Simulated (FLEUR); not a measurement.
## GaCo: parallel and opposed starts

Aim: find out whether GaCo carries moments, and which collinear order costs least.

Main program and level: FLEUR MaX-R8.1; PBE; all-electron FLAPW, Dirac cores, scalar-relativistic bands.

### Step 1. Starting point

The structure is cubic, space group Pm-3m (No. 221). The conventional cell has a = 2.878 Å, b = 2.878 Å, c = 2.878 Å, α = 90.00°, β = 90.00°, γ = 90.00°. Nearest to Ga lie 8 Co at 2.49 Å. Nearest to Co lie 8 Ga at 2.49 Å. Farther neighbours are not listed.

As a file:

```xyz
2
Lattice="2.8780 0.0000 0.0000 0.0000 2.8780 0.0000 0.0000 0.0000 2.8780" Properties=species:S:1:pos:R:3 pbc="T T T"
Ga    1.4390    1.4390    1.4390
Co    0.0000    0.0000    0.0000
```

### Step 2. Order 1, typed as ferro +

The parallel start comes first: it shows whether parallel moments hold.

inpgen writes inp.xml from crystal.txt; cutoffs, mixing, functional, smearing and local orbitals are then set in the file. The k list default-1 (kpts.xml, not shown) is a Γ-centred 10×10×10 mesh; where the ranks do not divide the number of points, some are split in two of half the weight.

The input, inp.xml:

```
<?xml version="1.0" encoding="UTF-8" standalone="no"?>
<fleurInput fleurInputVersion="0.39">
   <comment>
      GaCo
   </comment>
   <calculationSetup>
      <cutoffs Kmax="3.6" Gmax="10.8" GmaxXC="10.8" numbands="0"/>
      <scfLoop itmax="90" minDistance="0.00002" maxIterBroyd="15" imix="Anderson" alpha="0.05" precondParam="0.0" spinf="2.0" sdNocoIR="T"/>
      <coreElectrons ctail="T" frcor="F" kcrel="0" coretail_lmax="0"/>
      <xcFunctional name="pbe" relativisticCorrections="F"/>
      <magnetism jspins="2"/>
      <soc l_soc="F" theta="0.0" phi="0.0" spav="F"/>
      <expertModes spex="0" secvar="F"/>
      <geometryOptimization l_f="F" forcealpha="1.0" forcemix="BFGS" epsdisp="0.00001" epsforce="0.00001"/>
      <ldaU l_linMix="F" mixParam="0.05" spinf="1.0"/>
   </calculationSetup>
   <cell>
      <bzIntegration valenceElectrons="30.0" mode="hist" fermiSmearingEnergy="0.00110248">
         <kPointListSelection listName="default-1"/>
         <xi:include xmlns:xi="http://www.w3.org/2001/XInclude" href="kpts.xml"> </xi:include>
      </bzIntegration>
      <xi:include xmlns:xi="http://www.w3.org/2001/XInclude" href="sym.xml"> </xi:include>
      <bulkLattice scale="1.0">
         <bravaisMatrix>
            <row-1>    5.4386317865988003     0.0000000000000000     0.0000000000000000</row-1>
            <row-2>    0.0000000000000000     5.4386317865988003     0.0000000000000000</row-2>
            <row-3>    0.0000000000000000     0.0000000000000000     5.4386317865988003</row-3>
         </bravaisMatrix>
      </bulkLattice>
   </cell>
   <atomSpecies>
      <species name="Gallium (Ga)" element="Ga" atomicNumber="31">
         <mtSphere radius="2.3" gridPoints="761" logIncrement="0.016"/>
         <atomicCutoffs lmax="8" lnonsphr="6"/>
         <electronConfig flipSpins="F">
            <coreConfig>(1s1/2) (2s1/2) (2p1/2) (2p3/2) (3s1/2) (3p1/2) (3p3/2)</coreConfig>
            <valenceConfig>(4s1/2) (3d3/2) (3d5/2) (4p1/2) (4p3/2)</valenceConfig>
            <stateOccupation state="(4p1/2)" spinUp="0.166667" spinDown="0.166667"/>
            <stateOccupation state="(4p3/2)" spinUp="0.333333" spinDown="0.333333"/>
         </electronConfig>
         <energyParameters s="4" p="4" d="3" f="4"/>
      </species>
      <species name="Cobalt (Co2.000" element="Co" atomicNumber="27">
         <mtSphere radius="2.3" gridPoints="761" logIncrement="0.016"/>
         <atomicCutoffs lmax="8" lnonsphr="6"/>
         <electronConfig flipSpins="F">
            <coreConfig>(1s1/2) (2s1/2) (2p1/2) (2p3/2)</coreConfig>
            <valenceConfig>(3s1/2) (3p1/2) (3p3/2) (4s1/2) (3d3/2) (3d5/2)</valenceConfig>
            <stateOccupation state="(3d3/2)" spinUp="1.5" spinDown="1.3"/>
            <stateOccupation state="(3d5/2)" spinUp="3.0" spinDown="1.2"/>
         </electronConfig>
         <energyParameters s="4" p="4" d="3" f="4"/>
         <lo type="SCLO" l="0" n="3" eDeriv="0"/>
         <lo type="SCLO" l="1" n="3" eDeriv="0"/>
      </species>
   </atomSpecies>
   <atomGroups>
      <atomGroup species="Gallium (Ga)">
         <relPos label="                   1">1.000/2.000 1.000/2.000 1.000/2.000</relPos>
         <force calculate="T" relaxXYZ="TTT"/>
      </atomGroup>
      <atomGroup species="Cobalt (Co2.000">
         <relPos label="                   2">.0000000000 .0000000000 .0000000000</relPos>
         <force calculate="T" relaxXYZ="TTT"/>
      </atomGroup>
   </atomGroups>
   <output dos="F" band="F" slice="F">
      <bandDOS minEnergy="-.5*Htr" maxEnergy="0.5*Htr" sigma="0.015" storeEVData="T"/>
      <plotting iplot="0" polar="F">
         <plot TwoD="T" vec1="  1.0  0.0  0.0" vec2="  0.0  1.0  0.0" vec3="  0.0  0.0  1.0" zero="  0.0  0.0  0.0" file="plot"/>
      </plotting>
      <moessbauerParams electricFieldGradient="F" isomerShift="F" coreHyperfine="F" valenceHyperfine="F"/>
   </output>
</fleurInput>
```

The input, crystal.txt:

```
GaCo
&input film=F cartesian=F /
2.87800000000  0.00000000000  0.00000000000
0.00000000000  2.87800000000  0.00000000000
0.00000000000  0.00000000000  2.87800000000
1.8897261246
1.0 1.0 1.0

2
31 0.50000000000  0.50000000000  0.50000000000
27 0.00000000000  0.00000000000  0.00000000000 : 2.000

&kpt div1=10 div2=10 div3=10 gamma=T /
```

Started as:

```bash
> OMP_NUM_THREADS=1 inpgen -f crystal.txt > inpgen.log  # inp.xml is then edited as shown
> OMP_NUM_THREADS=1 mpirun -n 8 fleur_MPI > fleur.log
```

Log:

```text
Welcome to FLEUR        (www.flapw.de)
      MaX-Release 8.1          (www.max-centre.eu)

 ========== k-point set info ==========
 Selected k-point list: default-1
 k-point list type: mesh
 10 x 10 x 10
 Number of k points: 56

 ------------Calculation Setup---------------------------
 Number of MPI-tasks      :            8
 Number of PE/node        :            8
 Number of OMP-threads    :            1
 k-points in parallel     :            8
 pe's per k-point         :            1
 No of k-point loops      :            7
 Eigenvalue solver        :       lapack
 Number of basis functions:          151
 Approximate size of matrices (H+S) per k-point:         0.000 GB
 --------------------------------------------------------
 Iteration:     1   Distance:      27.41787253 me/bohr^3
 Iteration:     2   Distance:      24.68556829 me/bohr^3
 Iteration:     3   Distance:      20.06058714 me/bohr^3
 Iteration:     4   Distance:      25.22188868 me/bohr^3
 Iteration:     5   Distance:      13.67157065 me/bohr^3
 Iteration:     6   Distance:       9.30969297 me/bohr^3
 Iteration:     7   Distance:       9.15320261 me/bohr^3
 Iteration:     8   Distance:       4.51955430 me/bohr^3
 Iteration:     9   Distance:       5.52181866 me/bohr^3
 Iteration:    10   Distance:       3.85262788 me/bohr^3
[... 21 iterations left out ...]
 Iteration:    32   Distance:       0.02518621 me/bohr^3
 Iteration:    33   Distance:       0.00876885 me/bohr^3
 Iteration:    34   Distance:       0.00961766 me/bohr^3
 Iteration:    35   Distance:       0.01905540 me/bohr^3
 Iteration:    36   Distance:       0.00788965 me/bohr^3
 Iteration:    37   Distance:       0.00773411 me/bohr^3
 Iteration:    38   Distance:       0.00143468 me/bohr^3
 Iteration:    39   Distance:       0.00049432 me/bohr^3
 Iteration:    40   Distance:       0.00020000 me/bohr^3
 Iteration:    41   Distance:       0.00000997 me/bohr^3

 ********************************************************************
 Run finished successfully
 Stop message:
   all done
 ********************************************************************

--- out.xml (last complete iteration) ---
<iteration numberForCurrentRun="   41" overallNumber="   41">
         <energyParameters units="Htr">
            <atomicEP atomType="1" spin="1" branch="4s" branchLowest="-4.91" branchHighest="1.14" value="0.0915333693"/>
            <atomicEP atomType="1" spin="1" branch="4p" branchLowest="-3.10" branchHighest="1.78" value="0.2775424021"/>
            <atomicEP atomType="1" spin="1" branch="3d" branchLowest="-9.99" branchHighest="-0.14" value="-0.1716801157"/>
            <atomicEP atomType="1" spin="1" branch="4f" branchLowest="-9.99" branchHighest="3.53" value="0.6239058067"/>
            <atomicEP atomType="2" spin="1" branch="4s" branchLowest="-3.09" branchHighest="1.80" value="0.2059789215"/>
            <atomicEP atomType="2" spin="1" branch="4p" branchLowest="-1.74" branchHighest="2.38" value="0.3400787291"/>
            <atomicEP atomType="2" spin="1" branch="3d" branchLowest="-9.99" branchHighest="0.45" value="0.3183835428"/>
            <atomicEP atomType="2" spin="1" branch="4f" branchLowest="-9.99" branchHighest="3.60" value="0.6551057373"/>
            <loAtomicEP atomType="2" spin="1" branch="3s" branchLowest="-32.37" branchHighest="-3.09" value="-3.0989413871"/>
            <loAtomicEP atomType="2" spin="1" branch="3p" branchLowest="-27.62" branchHighest="-1.74" value="-1.7516534747"/>
            <atomicEP atomType="1" spin="2" branch="4s" branchLowest="-4.91" branchHighest="1.14" value="0.0915333675"/>
            <atomicEP atomType="1" spin="2" branch="4p" branchLowest="-3.10" branchHighest="1.78" value="0.2775423980"/>
            <atomicEP atomType="1" spin="2" branch="3d" branchLowest="-9.99" branchHighest="-0.14" value="-0.1716801158"/>
            <atomicEP atomType="1" spin="2" branch="4f" branchLowest="-9.99" branchHighest="3.53" value="0.6239058006"/>
            <atomicEP atomType="2" spin="2" branch="4s" branchLowest="-3.09" branchHighest="1.80" value="0.2059788706"/>
            <atomicEP atomType="2" spin="2" branch="4p" branchLowest="-1.74" branchHighest="2.38" value="0.3400786719"/>
            <atomicEP atomType="2" spin="2" branch="3d" branchLowest="-9.99" branchHighest="0.45" value="0.3183835227"/>
            <atomicEP atomType="2" spin="2" branch="4f" branchLowest="-9.99" branchHighest="3.60" value="0.6551056753"/>
            <loAtomicEP atomType="2" spin="2" branch="3s" branchLowest="-32.37" branchHighest="-3.09" value="-3.0989413980"/>
            <loAtomicEP atomType="2" spin="2" branch="3p" branchLowest="-27.62" branchHighest="-1.74" value="-1.7516534857"/>
         </energyParameters>
         <bandgap value="0.0000004924" units="eV"/>
         <sumValenceSingleParticleEnergies value="-15.2875124511" units="Htr"/>
         <FermiEnergy value="0.3816067695" units="Htr"/>
         <valenceDensity>
            <mtCharges spin="1">
               <mtCharge atomType="1" total="5.8150298" s="0.3981355" p="0.4175479" d="4.9801203" f="0.0154670"/>
               <mtCharge atomType="2" total="8.0825231" s="1.1715491" p="3.1873703" d="3.7134258" f="0.0081443"/>
            </mtCharges>
            <mtCharges spin="2">
               <mtCharge atomType="1" total="5.8150298" s="0.3981355" p="0.4175479" d="4.9801203" f="0.0154670"/>
               <mtCharge atomType="2" total="8.0825233" s="1.1715492" p="3.1873703" d="3.7134260" f="0.0081443"/>
            </mtCharges>
            <spinDependentCharge spin="1" total="14.9999999" interstitial="1.1024470" mtSpheres="13.8975529"/>
            <spinDependentCharge spin="2" total="15.0000001" interstitial="1.1024470" mtSpheres="13.8975531"/>
            <totalCharge value="30.0000000000"/>
         </valenceDensity>
         <coreStates atomType="     1" atomicNumber=" 31" spin="1" kinEnergy="    924.1664801199" eigValSum="   -554.9235626542" lostElectrons=" 0.000643">
            <state n="1" l="0" j="0.5" energy="-375.3095981133" weight="1.0000000000"/>
            <state n="2" l="0" j="0.5" energy="-45.8462291204" weight="1.0000000000"/>
            <state n="2" l="1" j="0.5" energy="-40.5226150678" weight="1.0000000000"/>
            <state n="2" l="1" j="1.5" energy="-39.5063755626" weight="2.0000000000"/>
            <state n="3" l="0" j="0.5" energy="-4.9150221329" weight="1.0000000000"/>
            <state n="3" l="1" j="0.5" energy="-3.1946614482" weight="1.0000000000"/>
            <state n="3" l="1" j="1.5" energy="-3.0613428232" weight="2.0000000000"/>
         </coreStates>
         <coreStates atomType="     1" atomicNumber=" 31" spin="2" kinEnergy="    924.1664801326" eigValSum="   -554.9235626580" lostElectrons=" 0.000643">
            <state n="1" l="0" j="0.5" energy="-375.3095981132" weight="1.0000000000"/>
            <state n="2" l="0" j="0.5" energy="-45.8462291210" weight="1.0000000000"/>
            <state n="2" l="1" j="0.5" energy="-40.5226150682" weight="1.0000000000"/>
            <state n="2" l="1" j="1.5" energy="-39.5063755630" weight="2.0000000000"/>
            <state n="3" l="0" j="0.5" energy="-4.9150221335" weight="1.0000000000"/>
            <state n="3" l="1" j="0.5" energy="-3.1946614487" weight="1.0000000000"/>
            <state n="3" l="1" j="1.5" energy="-3.0613428237" weight="2.0000000000"/>
         </coreStates>
         <coreStates atomType="     2" atomicNumber=" 27" spin="1" kinEnergy="    624.9547635746" eigValSum="   -393.5661081132" lostElectrons=" 0.000000">
            <state n="1" l="0" j="0.5" energy="-278.3244873239" weight="1.0000000000"/>
            <state n="2" l="0" j="0.5" energy="-32.3651035333" weight="1.0000000000"/>
            <state n="2" l="1" j="0.5" energy="-27.9887383854" weight="1.0000000000"/>
            <state n="2" l="1" j="1.5" energy="-27.4438894353" weight="2.0000000000"/>
         </coreStates>
         <coreStates atomType="     2" atomicNumber=" 27" spin="2" kinEnergy="    624.9547635257" eigValSum="   -393.5661081274" lostElectrons=" 0.000000">
            <state n="1" l="0" j="0.5" energy="-278.3244873236" weight="1.0000000000"/>
            <state n="2" l="0" j="0.5" energy="-32.3651035379" weight="1.0000000000"/>
            <state n="2" l="1" j="0.5" energy="-27.9887383886" weight="1.0000000000"/>
            <state n="2" l="1" j="1.5" energy="-27.4438894387" weight="2.0000000000"/>
         </coreStates>
         <allElectronCharges>
            <spinDependentCharge spin="1" total="28.9999999" interstitial="1.1030444" mtSpheres="27.8969555"/>
            <spinDependentCharge spin="2" total="29.0000001" interstitial="1.1030444" mtSpheres="27.8969557"/>
            <totalCharge value="57.9999999870"/>
         </allElectronCharges>
         <magneticMomentsInMTSpheres units="muBohr">
            <globalMagMoment atomType="1" vec="0.00000   0.00000   0.00000"/>
            <localMagMoment atomType="1" vec="0.00000   0.00000   0.00000"/>
            <globalMagMoment atomType="2" vec="0.00000   0.00000   0.00000"/>
            <localMagMoment atomType="2" vec="0.00000   0.00000   0.00000"/>
         </magneticMomentsInMTSpheres>
         <moessbauerParams unitsHFF="kG" unitsIS="e/bohr^3" unitsEFG="Htr/bohr^2">
         </moessbauerParams>
         <totalEnergy value="    -3337.6106308616" units="Htr">
            <sumOfEigenvalues value="    -1912.2668540040">
               <coreElectrons value="-1896.9793415529"/>
               <valenceElectrons value="-15.2875124511"/>
            </sumOfEigenvalues>
            <densityCoulombPotentialIntegral value="-5132.9098643495"/>
            <densityEffectivePotentialIntegral value="-5308.9797681772"/>
            <chargeDenXCDenIntegral value="-135.4791906215"/>
            <FockExchangeEnergyValence value="0.0000000000"/>
            <FockExchangeEnergyCore value="0.0000000000"/>
            <atomTypeDependentContributions atomType="1">
               <electronNucleiInteractionDifferentMTs value="2339.5446204276"/>
               <MadelungTerm value="-13.8973508930"/>
            </atomTypeDependentContributions>
            <atomTypeDependentContributions atomType="2">
               <electronNucleiInteractionDifferentMTs value="1669.5500316229"/>
               <MadelungTerm value="-9.3974192950"/>
            </atomTypeDependentContributions>
            <tkbTimesEntropy value="0.0001307653"/>
            <freeEnergy value="-3337.6107616269"/>
            <extrapolationTo0K value="-3337.6106962442"/>
         </totalEnergy>
         <densityConvergence units="me/bohr^3">
            <chargeDensity spin="1" distance="0.0000043886"/>
            <chargeDensity spin="2" distance="0.0000057438"/>
            <overallChargeDensity distance="0.0000099682"/>
            <spinDensity distance="0.0000022668"/>
         </densityConvergence>
      </iteration>
```

Run time: 12 s. Hardware: 8 MPI ranks of Arm Neoverse V2, shared host; peak memory 0.34 GiB.

Read from the output:

* free energy: -90821.0156 eV
* program's band gap on this mesh (in a metal only a level spacing): 4.92e-7 eV
* final state: non-magnetic

After 41 cycles the seed has died away: no moment is left.

(Part 1 of 3 ends here.)

[Logs and program files are shortened in this print: banners, set-up blocks, solver, clock and traceback lines can be left out without a mark of their own.]

[Logs are printed without paths, hosts, clocks, repeated set-up lines and the standing remarks that a program may print on its own settings, such as how far it seeks lower states.]

[Hosts, paths, dates, database ids (printed as entryN), source tags and the programs' standing remarks are cut or masked in the printed files.]

[Where a cell is said to come from a database of computed structures, the database is the Materials Project.]
